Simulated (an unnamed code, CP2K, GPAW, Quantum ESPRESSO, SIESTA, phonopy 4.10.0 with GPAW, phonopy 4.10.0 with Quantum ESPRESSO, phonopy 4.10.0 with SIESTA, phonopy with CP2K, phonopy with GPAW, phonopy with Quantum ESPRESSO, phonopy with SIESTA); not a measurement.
## ZrTe3Pb (Pm-3m): zone-centre modes from displaced atoms

Aim: the zone-centre modes of ZrTe3Pb (Pm-3m) from the forces on displaced atoms, in more than one program.

Calculated with Quantum ESPRESSO 7.5; DFT PBEsol, scalar-relativistic, plane waves, PseudoDojo norm-conserving pseudopotentials (first level).

Report form: the programs' logs are mostly left out.

The structure was built from a prototype and need not be the compound's stable phase.

### 1. Set-up

Symmetry: Pm-3m, No. 221, cubic system. Conventional cell: a = 5.684 Å, b = 5.684 Å, c = 5.684 Å, α = 90.00°, β = 90.00°, γ = 90.00°. Pb has 12 Te at 4.02 Å nearest. Zr has 6 Te at 2.84 Å nearest. Nearest to Te lie 2 Zr at 2.84 Å. Farther neighbours and most contacts between anions are not listed.

### 2. A first look

A cheap run with smearing and empty bands tells whether the crystal has a gap, which sets the smearing width and the k meshes later on.

This step: DFT PBEsol, scalar-relativistic, plane waves, PAW; PAW set soft_1 (unnamed code).

File input.yaml:

```yaml
crystal:
  lattice:
    - [5.6842, 0.0, 0.0]
    - [0.0, 5.6842, 0.0]
    - [0.0, 0.0, 5.6842]
  atoms:
    - { symbol: Pb, position: [0.0, 0.0, 0.0] }
    - { symbol: Zr, position: [0.5, 0.5, 0.5] }
    - { symbol: Te, position: [0.5, 0.5, 0.0] }
    - { symbol: Te, position: [0.5, 0.0, 0.5] }
    - { symbol: Te, position: [0.0, 0.5, 0.5] }
kpoints:
  mp_grid: { grid: [4, 4, 4] }
hamiltonian:
  xc: pbesol
  pseudopotentials: { kind: paw, paw: { folder: soft_1 }, xc_functional: pbe }
scf:
  occupations: { method: gaussian, width: 0.1 }
output:
  forces: true
  stress: true
  eigenvalues: true
```

Started as:

```
> dft run input.yaml --threads 4 --pin off --max-ram 9216MiB --backend cpu --events-out ev --progress --plain --runs-dir out
```

Run time: 2.5 s. Hardware: 4 threads of Arm Neoverse V1, shared host; peak memory 0.52 GiB; 8.5 s of CPU time.

Numbers from this step:

```
pressure          : -3.529 GPa
volume per atom   : 36.73 Å³
gap on the k-mesh : 0 eV
```

No gap opens on this mesh, so smearing is kept; the start stands at -3.5 GPa.

### 3. Relaxing the cell, Quantum ESPRESSO PBEsol

A level has its own equilibrium cell, which is sought here; levels that aren't relaxed below take the first one's cell. Plane waves with PseudoDojo NC potentials: the basis doesn't move with the atoms and converges with the cutoff.

This step: DFT PBEsol, scalar-relativistic, plane waves, PseudoDojo norm-conserving pseudopotentials (Quantum ESPRESSO 7.5).

File relax.py:

```python
import os
import numpy as np
from ase.io import read, write
from ase.calculators.espresso import Espresso, EspressoProfile
from ase.constraints import FixSymmetry
from ase.optimize import BFGS
from ase.filters import FrechetCellFilter

def calculator(label):
    return Espresso(profile=EspressoProfile(command='mpirun -n 4 pw.x -nk 4', pseudo_dir=os.path.abspath('pseudo')), directory=label,
                    pseudopotentials={'Pb': 'Pb.upf', 'Zr': 'Zr.upf', 'Te': 'Te.upf'}, kpts=(6, 6, 6),
                    input_data=dict(ecutwfc=86.0, ecutrho=344.0, occupations='smearing', smearing='fd', degauss=0.00735, conv_thr=1e-10,
                                    mixing_beta=0.7, electron_maxstep=200, tprnfor=True, tstress=True, disk_io='none'))

atoms = read('POSCAR')
atoms.set_constraint(FixSymmetry(atoms, symprec=1e-3))
atoms.calc = calculator('relax')
opt = BFGS(FrechetCellFilter(atoms), trajectory='relax.traj')
if not opt.run(fmax=0.002, steps=80):
    raise RuntimeError('relaxation not converged')
print('cell', atoms.cell.cellpar().round(4), 'volume per atom', round(atoms.get_volume() / len(atoms), 4))
```

File POSCAR:

```
Pb Zr Te
 1.0000000000000000
     5.6841999999999997    0.0000000000000000    0.0000000000000000
     0.0000000000000000    5.6841999999999997    0.0000000000000000
     0.0000000000000000    0.0000000000000000    5.6841999999999997
 Pb  Zr  Te 
   1   1   3
Direct
  0.0000000000000000  0.0000000000000000  0.0000000000000000
  0.4999999999999999  0.4999999999999999  0.4999999999999999
  0.4999999999999999  0.4999999999999999  0.0000000000000000
  0.4999999999999999  0.0000000000000000  0.4999999999999999
  0.0000000000000000  0.4999999999999999  0.4999999999999999
```

Started as:

```
> python relax.py
```

The steps of the relaxation:

| step | energy less that of the first step (eV) | volume (Å³) |
| --- | --- | --- |
| 1 | 0.0000 | 183.66 |
| 2 | -0.0244 | 182.45 |
| 3 | -0.1527 | 168.62 |
| 4 | -0.1543 | 169.99 |
| 5 | -0.1543 | 169.88 |

| conventional cell, symmetrised | before | after | change |
| --- | --- | --- | --- |
| a (Å) | 5.684 | 5.538 | -2.6 % |
| b (Å) | 5.684 | 5.538 | -2.6 % |
| c (Å) | 5.684 | 5.538 | -2.6 % |
| volume (Å³/atom) | 36.73 | 33.98 | -7.5 % |

Final coordinates:

```xyz
5
Lattice="5.5383 0.0000 0.0000 0.0000 5.5383 0.0000 0.0000 0.0000 5.5383" Properties=species:S:1:pos:R:3 pbc="T T T"
Pb    0.0000    0.0000    0.0000
Zr    2.7692    2.7692    2.7692
Te    2.7692    2.7692    0.0000
Te    2.7692    0.0000    2.7692
Te    0.0000    2.7692    2.7692
```

Worked out from the results:

```yaml
volume_per_atom: 33.98 Å³
```

The cutoff is raised for this step, since the stress converges more slowly than the forces and a low one would shrink the cell.

### 4. Forces on displaced atoms, Quantum ESPRESSO PBEsol (own cell)

At the zone centre all cells move alike, so single atoms of the unit cell are moved, by 0.01 Å along the few directions that symmetry leaves unlike.

File forces.py:

```python
import os
import numpy as np
from ase.io import read, write
from ase.calculators.espresso import Espresso, EspressoProfile
from glob import glob

def calculator(label):
    return Espresso(profile=EspressoProfile(command='mpirun -n 4 pw.x -nk 4', pseudo_dir=os.path.abspath('pseudo')), directory=label,
                    pseudopotentials={'Pb': 'Pb.upf', 'Zr': 'Zr.upf', 'Te': 'Te.upf'}, kpts=(6, 6, 6),
                    input_data=dict(ecutwfc=68.0, ecutrho=272.0, occupations='smearing', smearing='fd', degauss=0.00735, conv_thr=1e-10,
                                    mixing_beta=0.7, electron_maxstep=200, tprnfor=True, tstress=False, disk_io='none'))

forces = []
for name in sorted(glob('POSCAR-*')):
    atoms = read(name, format='vasp')
    atoms.calc = calculator(name.replace('POSCAR', 'disp'))
    forces.append(atoms.get_forces())
    print(name, 'energy', round(atoms.get_potential_energy(), 6), 'eV  largest force', round(float(abs(forces[-1]).max()), 5), 'eV/A', flush=True)
np.save('forces.npy', np.array(forces))
```

File POSCAR:

```
Pb Zr Te
 1.0000000000000000
     5.5383054999999999    0.0000000000000000    0.0000000000000000
     0.0000000000000000    5.5383054999999999    0.0000000000000000
     0.0000000000000000    0.0000000000000000    5.5383054999999999
 Pb  Zr  Te 
   1   1   3
Direct
  0.0000000000000000  0.0000000000000000  0.0000000000000000
  0.5000000000000000  0.5000000000000000  0.5000000000000000
  0.5000000000000000  0.5000000000000000  0.0000000000000000
  0.5000000000000000  0.0000000000000000  0.5000000000000000
  0.0000000000000000  0.5000000000000000  0.5000000000000000
```

File displace.py:

```python
import phonopy
from phonopy.interface.calculator import read_crystal_structure, write_supercells_with_displacements

cell, info = read_crystal_structure('POSCAR', interface_mode='vasp')
ph = phonopy.Phonopy(cell, supercell_matrix=[1, 1, 1], primitive_matrix='P')
ph.generate_displacements(distance=0.01)
write_supercells_with_displacements('vasp', ph.supercell, ph.supercells_with_displacements)
ph.save('phonopy_disp.yaml')
print(len(ph.supercells_with_displacements), 'displaced supercells of', len(ph.supercell), 'atoms')
```

Started as:

```
> python displace.py
> python forces.py
```

The largest force components lie between 0.024 and 0.088 eV/Å.

### 5. Force constants by phonopy, Quantum ESPRESSO PBEsol (own cell)

Forces over shifts give the constants, symmetry fills in the rest, and the drift of the forces is removed so that the acoustic modes vanish at Γ.

File phonons.py:

```python
import numpy as np
import phonopy

ph = phonopy.load('phonopy_disp.yaml', produce_fc=False, is_nac=False)
f = np.load('forces.npy')
ph.forces = f - f.mean(axis=1, keepdims=True)
ph.produce_force_constants()
ph.symmetrize_force_constants()
ph.run_qpoints([[0, 0, 0]])
print('THz', np.round(ph.qpoints.frequencies[0], 3))
ph.set_irreps([0, 0, 0], degeneracy_tolerance=0.05)
ph.show_irreps()
```

Started as:

```
> python phonons.py
```

Worked out from the results:

```
highest optical zone-centre mode (no LO-TO term) : 213.2 cm⁻¹
lowest optical zone-centre mode                  : -73.94 cm⁻¹
```

No LO-TO term; unit eigenvectors of the mass-weighted matrix. The modes at Γ (shares of kinetic energy by element, %) (negative means imaginary):

| mode | frequency (cm⁻¹) | symmetry | Pb % | Zr % | Te % |
| --- | --- | --- | --- | --- | --- |
| 1 | -73.9 | T1u | 54 | 1 | 45 |
| 2 | -73.9 | T1u | 54 | 1 | 45 |
| 3 | -73.9 | T1u | 54 | 1 | 45 |
| 4 | -63.0 | T2u | 0 | 0 | 100 |
| 5 | -63.0 | T2u | 0 | 0 | 100 |
| 6 | -63.0 | T2u | 0 | 0 | 100 |
| 7 | -34.7 | T1u | 16 | 46 | 38 |
| 8 | -34.7 | T1u | 16 | 46 | 38 |
| 9 | -34.7 | T1u | 16 | 46 | 38 |
| 10 | 0.0 | T1u | 30 | 13 | 56 |
| 11 | 0.0 | T1u | 30 | 13 | 56 |
| 12 | 0.0 | T1u | 30 | 13 | 56 |
| 13 | 213.2 | T1u | 0 | 40 | 60 |
| 14 | 213.2 | T1u | 0 | 40 | 60 |
| 15 | 213.2 | T1u | 0 | 40 | 60 |

Displacements in mode 2 (-73.9 cm⁻¹), the largest set to 1:
```
Pb1  0.00 -0.11  1.00
Zr2  0.00 -0.02  0.18
Te3  0.00  0.09 -0.11
Te4  0.00  0.01 -0.82
Te5  0.00  0.09 -0.82
```

Displacements in mode 9 (-34.7 cm⁻¹), the largest set to 1:
```
Pb1  0.01  0.04 -0.39
Zr2 -0.02 -0.10  1.00
Te3  0.01  0.03  0.60
Te4  0.01 -0.06 -0.34
Te5 -0.01  0.03 -0.34
```

The lowest optical mode at Γ is imaginary, 74i cm⁻¹.

### 6. The level's own cell, SIESTA PBEsol DZP

A level has its own equilibrium cell, which is sought here; levels that aren't relaxed below take the first one's cell. Strictly confined atomic orbitals (DZP) keep the basis small; forces then carry an error of the basis and a ripple from the real-space grid.

This step: DFT PBEsol, numerical atomic orbitals (DZP), PseudoDojo norm-conserving pseudopotentials converted to PSML (SIESTA 5.4.2).

File relax.py:

```python
import os
import numpy as np
from ase.io import read, write
from ase.units import Rydberg
from ase.calculators.siesta import Siesta
from ase.calculators.siesta.parameters import Species
from ase.constraints import FixSymmetry
from ase.optimize import BFGS
from ase.filters import FrechetCellFilter

def calculator(label):
    return Siesta(label='siesta', directory=label, command='mpirun -n 4 siesta < PREFIX.fdf > PREFIX.out', xc='PBEsol', basis_set='DZP',
                  energy_shift=0.02 * Rydberg, mesh_cutoff=800 * Rydberg, spin='non-polarized', pseudo_path=os.path.abspath('pseudo'), symlink_pseudos=True,
                  species=[Species(symbol=e, basis_set='DZP', pseudopotential=e + '.psml') for e in ['Pb', 'Zr', 'Te']],
                  fdf_arguments={'kgrid.MonkhorstPack': ['6 0 0 0.0', '0 6 0 0.0', '0 0 6 0.0'], 'SCF.DM.Tolerance': 1e-6, 'MaxSCFIterations': 200, 'SCF.MustConverge': True,
                                 'ElectronicTemperature': '0.1 eV', 'SCF.Mixer.Weight': 0.2, 'SCF.Mixer.History': 8, 'Diag.ParallelOverK': True,
                                 'Grid.CellSampling': ['0.5 0.5 0.0', '0.5 0.0 0.5', '0.0 0.5 0.5']})

atoms = read('POSCAR')
atoms.set_constraint(FixSymmetry(atoms, symprec=1e-3))
atoms.calc = calculator('relax')
opt = BFGS(FrechetCellFilter(atoms), trajectory='relax.traj')
if not opt.run(fmax=0.002, steps=80):
    raise RuntimeError('relaxation not converged')
print('cell', atoms.cell.cellpar().round(4), 'volume per atom', round(atoms.get_volume() / len(atoms), 4))
```

POSCAR is that of step 4.

Started as:

```
> python relax.py
```

Relaxation path:

| step | energy less that of the first step (eV) | volume (Å³) |
| --- | --- | --- |
| 1 | 0.0000 | 169.88 |
| 2 | -0.0089 | 169.20 |
| 3 | -0.0459 | 162.83 |
| 4 | -0.0464 | 163.56 |
| 5 | -0.0464 | 163.52 |

| conventional cell, symmetrised | before | after | change |
| --- | --- | --- | --- |
| a (Å) | 5.538 | 5.468 | -1.3 % |
| b (Å) | 5.538 | 5.468 | -1.3 % |
| c (Å) | 5.538 | 5.468 | -1.3 % |
| volume (Å³/atom) | 33.98 | 32.70 | -3.7 % |

The relaxed structure:

```
Pb Zr Te
1.0
     5.46839    0.00000    0.00000
     0.00000    5.46839    0.00000
     0.00000    0.00000    5.46839
Pb Zr Te
1 1 3
Direct
  0.00000 0.00000 0.00000
  0.50000 0.50000 0.50000
  0.50000 0.50000 0.00000
  0.50000 0.00000 0.50000
  0.00000 0.50000 0.50000
```

Worked out from the results:

```
volume per atom : 32.70 Å³
```

Its volume is 3.7 % below that of the first level.

### 7. Forces on displaced atoms, SIESTA PBEsol DZP (own cell)

File forces.py:

```python
import os
import numpy as np
from ase.io import read, write
from ase.units import Rydberg
from ase.calculators.siesta import Siesta
from ase.calculators.siesta.parameters import Species
from glob import glob

def calculator(label):
    return Siesta(label='siesta', directory=label, command='mpirun -n 4 siesta < PREFIX.fdf > PREFIX.out', xc='PBEsol', basis_set='DZP',
                  energy_shift=0.02 * Rydberg, mesh_cutoff=800 * Rydberg, spin='non-polarized', pseudo_path=os.path.abspath('pseudo'), symlink_pseudos=True,
                  species=[Species(symbol=e, basis_set='DZP', pseudopotential=e + '.psml') for e in ['Pb', 'Zr', 'Te']],
                  fdf_arguments={'kgrid.MonkhorstPack': ['6 0 0 0.0', '0 6 0 0.0', '0 0 6 0.0'], 'SCF.DM.Tolerance': 1e-6, 'MaxSCFIterations': 200, 'SCF.MustConverge': True,
                                 'ElectronicTemperature': '0.1 eV', 'SCF.Mixer.Weight': 0.2, 'SCF.Mixer.History': 8, 'Diag.ParallelOverK': True,
                                 'Grid.CellSampling': ['0.5 0.5 0.0', '0.5 0.0 0.5', '0.0 0.5 0.5']})

forces = []
for name in sorted(glob('POSCAR-*')):
    atoms = read(name, format='vasp')
    atoms.calc = calculator(name.replace('POSCAR', 'disp'))
    forces.append(atoms.get_forces())
    print(name, 'energy', round(atoms.get_potential_energy(), 6), 'eV  largest force', round(float(abs(forces[-1]).max()), 5), 'eV/A', flush=True)
np.save('forces.npy', np.array(forces))
```

File POSCAR:

```
Pb Zr Te
 1.0000000000000000
     5.4683887999999969    0.0000000000000000    0.0000000000000000
     0.0000000000000000    5.4683887999999969    0.0000000000000000
     0.0000000000000000    0.0000000000000000    5.4683887999999969
 Pb  Zr  Te 
   1   1   3
Direct
  0.0000000000000000  0.0000000000000000  0.0000000000000000
  0.5000000000000000  0.5000000000000000  0.5000000000000000
  0.5000000000000000  0.5000000000000000  0.0000000000000000
  0.5000000000000000  0.0000000000000000  0.5000000000000000
  0.0000000000000000  0.5000000000000000  0.5000000000000000
```

displace.py is that of step 4.

Started as:

```
> python displace.py
> python forces.py
```

Worked out from the results:

- net force left over, by displaced cell: 2.00e-4, 2.60e-4, 1.30e-4 eV/Å

The largest force components lie between 0.027 and 0.11 eV/Å.

### 8. Force constants by phonopy, SIESTA PBEsol DZP (own cell)

phonons.py is that of step 5.

Started as:

```
> python phonons.py
```

Worked out from the results:

```yaml
highest_optical_zone_centre_mode_no_lo_to_term: 242.2 cm⁻¹
lowest_optical_zone_centre_mode: -78.43 cm⁻¹
```

No LO-TO term; unit eigenvectors of the mass-weighted matrix. The modes at Γ (shares of kinetic energy by element, %) (negative means imaginary):

| mode | frequency (cm⁻¹) | symmetry | Pb % | Zr % | Te % |
| --- | --- | --- | --- | --- | --- |
| 1 | -78.4 | T1u | 54 | 1 | 46 |
| 2 | -78.4 | T1u | 54 | 1 | 46 |
| 3 | -78.4 | T1u | 54 | 1 | 46 |
| 4 | -60.4 | T2u | 0 | 0 | 100 |
| 5 | -60.4 | T2u | 0 | 0 | 100 |
| 6 | -60.4 | T2u | 0 | 0 | 100 |
| 7 | -41.7 | T1u | 16 | 47 | 37 |
| 8 | -41.7 | T1u | 16 | 47 | 37 |
| 9 | -41.7 | T1u | 16 | 47 | 37 |
| 10 | 0.0 | T1u | 30 | 13 | 56 |
| 11 | 0.0 | T1u | 30 | 13 | 56 |
| 12 | 0.0 | T1u | 30 | 13 | 56 |
| 13 | 242.2 | T1u | 0 | 39 | 61 |
| 14 | 242.2 | T1u | 0 | 39 | 61 |
| 15 | 242.2 | T1u | 0 | 39 | 61 |

The highest optical mode goes from 213 cm⁻¹ in the first level to 242 cm⁻¹, in a cell 3.7 % smaller, which alone would push it that way.

### 9. Side by side: Quantum ESPRESSO PBEsol PseudoDojo 68 (own cell) and SIESTA PBEsol DZP (own cell)

Both runs label their modes, so like is set beside like.

Worked out from the results:

- root-mean-square difference: 15.15 cm⁻¹
- largest difference: 29.01 cm⁻¹

Optical modes, paired by symmetry label. Frequencies side by side, by row:

| q (reciprocal lattice) | mode | Quantum ESPRESSO PBEsol PseudoDojo 68 (own cell) (cm⁻¹) | SIESTA PBEsol DZP (own cell) (cm⁻¹) |
| --- | --- | --- | --- |
| 0 0 0 | 1 | -73.94 | -78.43 |
| 0 0 0 | 2 | -73.94 | -78.43 |
| 0 0 0 | 3 | -73.94 | -78.43 |
| 0 0 0 | 4 | -63 | -60.39 |
| 0 0 0 | 5 | -63 | -60.39 |
| 0 0 0 | 6 | -63 | -60.39 |
| 0 0 0 | 7 | -34.67 | -41.7 |
| 0 0 0 | 8 | -34.67 | -41.7 |
| 0 0 0 | 9 | -34.67 | -41.7 |
| 0 0 0 | 13 | 213.2 | 242.2 |
| 0 0 0 | 14 | 213.2 | 242.2 |
| 0 0 0 | 15 | 213.2 | 242.2 |

The largest difference on the solved modes is 29.0 cm⁻¹, 14 % of the first level's highest frequency, on a mode that goes from 213 to 242 cm⁻¹.

### 10. Forces on displaced atoms, GPAW LDA dzp

Atomic orbitals (dzp) on a grid make a smaller and less complete basis than plane waves.

This step: DFT LDA, scalar-relativistic, numerical atomic orbitals (dzp), GPAW PAW setups (GPAW 26.7.0).

File forces.py:

```python
import os
import numpy as np
from ase.io import read, write
from gpaw import GPAW, FermiDirac
from glob import glob
from ase.parallel import parprint, world

def calculator(label):
    return GPAW(mode='lcao', basis='dzp', h=0.14, xc='LDA', kpts={'size': (6, 6, 6), 'gamma': True},
                occupations=FermiDirac(0.1), convergence={'density': 1e-7}, maxiter=200, txt=label + '.txt')

forces = []
for name in sorted(glob('POSCAR-*')):
    atoms = read(name, format='vasp')
    atoms.calc = calculator(name.replace('POSCAR', 'disp'))
    forces.append(atoms.get_forces())
    parprint(name, 'energy', round(atoms.get_potential_energy(), 6), 'eV  largest force', round(float(abs(forces[-1]).max()), 5), 'eV/A', flush=True)
if world.rank == 0:
    np.save('forces.npy', np.array(forces))
```

File POSCAR:

```
Pb Zr Te
 1.0000000000000000
     5.5383054999999999    0.0000000000000000    0.0000000000000000
     0.0000000000000000    5.5383054999999999    0.0000000000000000
     0.0000000000000000    0.0000000000000000    5.5383054999999999
 Pb  Zr  Te 
   1   1   3
Direct
  0.0000000000000000  0.0000000000000000  0.0000000000000000
  0.5000000000000000  0.5000000000000000  0.5000000000000000
  0.5000000000000000  0.5000000000000000  0.0000000000000000
  0.5000000000000000  0.0000000000000000  0.5000000000000000
  0.0000000000000000  0.5000000000000000  0.5000000000000000
```

displace.py is that of step 7.

Started as:

```
> python displace.py
> mpirun -n 4 gpaw python forces.py
```

Numbers from this step:

| Item | Value |
| --- | --- |
| net force left over, by displaced cell | 0.00637, 0.00198, 0.00432 eV/Å |

The largest force components lie between 0.031 and 0.093 eV/Å. The forces don't sum to zero: up to 0.0064 eV/Å is left over, a ripple of the grid that the frequencies inherit.

### 11. From forces to phonons, GPAW LDA dzp

phonons.py is that of step 8.

Started as:

```
> python phonons.py
```

Worked out from the results:

* highest optical zone-centre mode (no LO-TO term): 215.3 cm⁻¹
* lowest optical zone-centre mode: -76.65 cm⁻¹

No LO-TO term; unit eigenvectors of the mass-weighted matrix. Modes at Γ, with each element's share of the kinetic energy (negative means imaginary):

| mode | frequency (cm⁻¹) | symmetry | Pb % | Zr % | Te % |
| --- | --- | --- | --- | --- | --- |
| 1 | -76.7 | T1u | 63 | 0 | 37 |
| 2 | -76.7 | T1u | 63 | 0 | 37 |
| 3 | -76.7 | T1u | 63 | 0 | 37 |
| 4 | -49.6 | T2u | 0 | 0 | 100 |
| 5 | -49.6 | T2u | 0 | 0 | 100 |
| 6 | -49.6 | T2u | 0 | 0 | 100 |
| 7 | -25.5 | T1u | 7 | 49 | 44 |
| 8 | -25.5 | T1u | 7 | 49 | 44 |
| 9 | -25.5 | T1u | 7 | 49 | 44 |
| 10 | 0.0 | T1u | 30 | 13 | 56 |
| 11 | 0.0 | T1u | 30 | 13 | 56 |
| 12 | 0.0 | T1u | 30 | 13 | 56 |
| 13 | 215.3 | T1u | 0 | 37 | 63 |
| 14 | 215.3 | T1u | 0 | 37 | 63 |
| 15 | 215.3 | T1u | 0 | 37 | 63 |

Displacements in mode 2 (-76.7 cm⁻¹), the largest set to 1:
```
Pb1  0.03  0.81  1.00
Zr2  0.00 -0.05 -0.06
Te3 -0.02 -0.54 -0.24
Te4 -0.02 -0.19 -0.67
Te5 -0.01 -0.54 -0.67
```

Displacements in mode 4 (-49.6 cm⁻¹), the largest set to 1:
```
Pb1  0.00  0.00  0.00
Zr2  0.00  0.00  0.00
Te3  0.70 -0.70  0.00
Te4 -0.70  0.00  1.00
Te5  0.00  0.70 -1.00
```

The highest optical mode goes from 213.2 cm⁻¹ in the first level to 215.3 cm⁻¹ in the same cell, which was relaxed with PBEsol and not with LDA.

### 12. The two compared: Quantum ESPRESSO PBEsol PseudoDojo 68 (own cell) and GPAW LDA dzp

Worked out from the results:

```
root-mean-square difference : 8.29 cm⁻¹
largest difference          : 13.4 cm⁻¹
```

Optical modes, paired by symmetry label. Frequencies side by side, by row:

| q (reciprocal lattice) | mode | Quantum ESPRESSO PBEsol PseudoDojo 68 (own cell) (cm⁻¹) | GPAW LDA dzp (cm⁻¹) |
| --- | --- | --- | --- |
| 0 0 0 | 1 | -73.94 | -76.65 |
| 0 0 0 | 2 | -73.94 | -76.65 |
| 0 0 0 | 3 | -73.94 | -76.65 |
| 0 0 0 | 4 | -63 | -49.6 |
| 0 0 0 | 5 | -63 | -49.6 |
| 0 0 0 | 6 | -63 | -49.6 |
| 0 0 0 | 7 | -34.67 | -25.53 |
| 0 0 0 | 8 | -34.67 | -25.53 |
| 0 0 0 | 9 | -34.67 | -25.53 |
| 0 0 0 | 13 | 213.2 | 215.3 |
| 0 0 0 | 14 | 213.2 | 215.3 |
| 0 0 0 | 15 | 213.2 | 215.3 |

The largest difference on the solved modes is 13.4 cm⁻¹, 6.3 % of the first level's highest frequency, on a mode that goes from 63i to 50i cm⁻¹.

[end of part 1 of 2]

[Host names and launcher messages were left out of these logs when they were recorded.]

[Logs are printed without paths, hosts, clocks, repeated set-up lines and the standing remarks that a program may print on its own settings, such as how far it seeks lower states.]

[Hosts, paths, dates, database ids (printed as entryN), source tags and the programs' standing remarks are cut or masked in the printed files.]
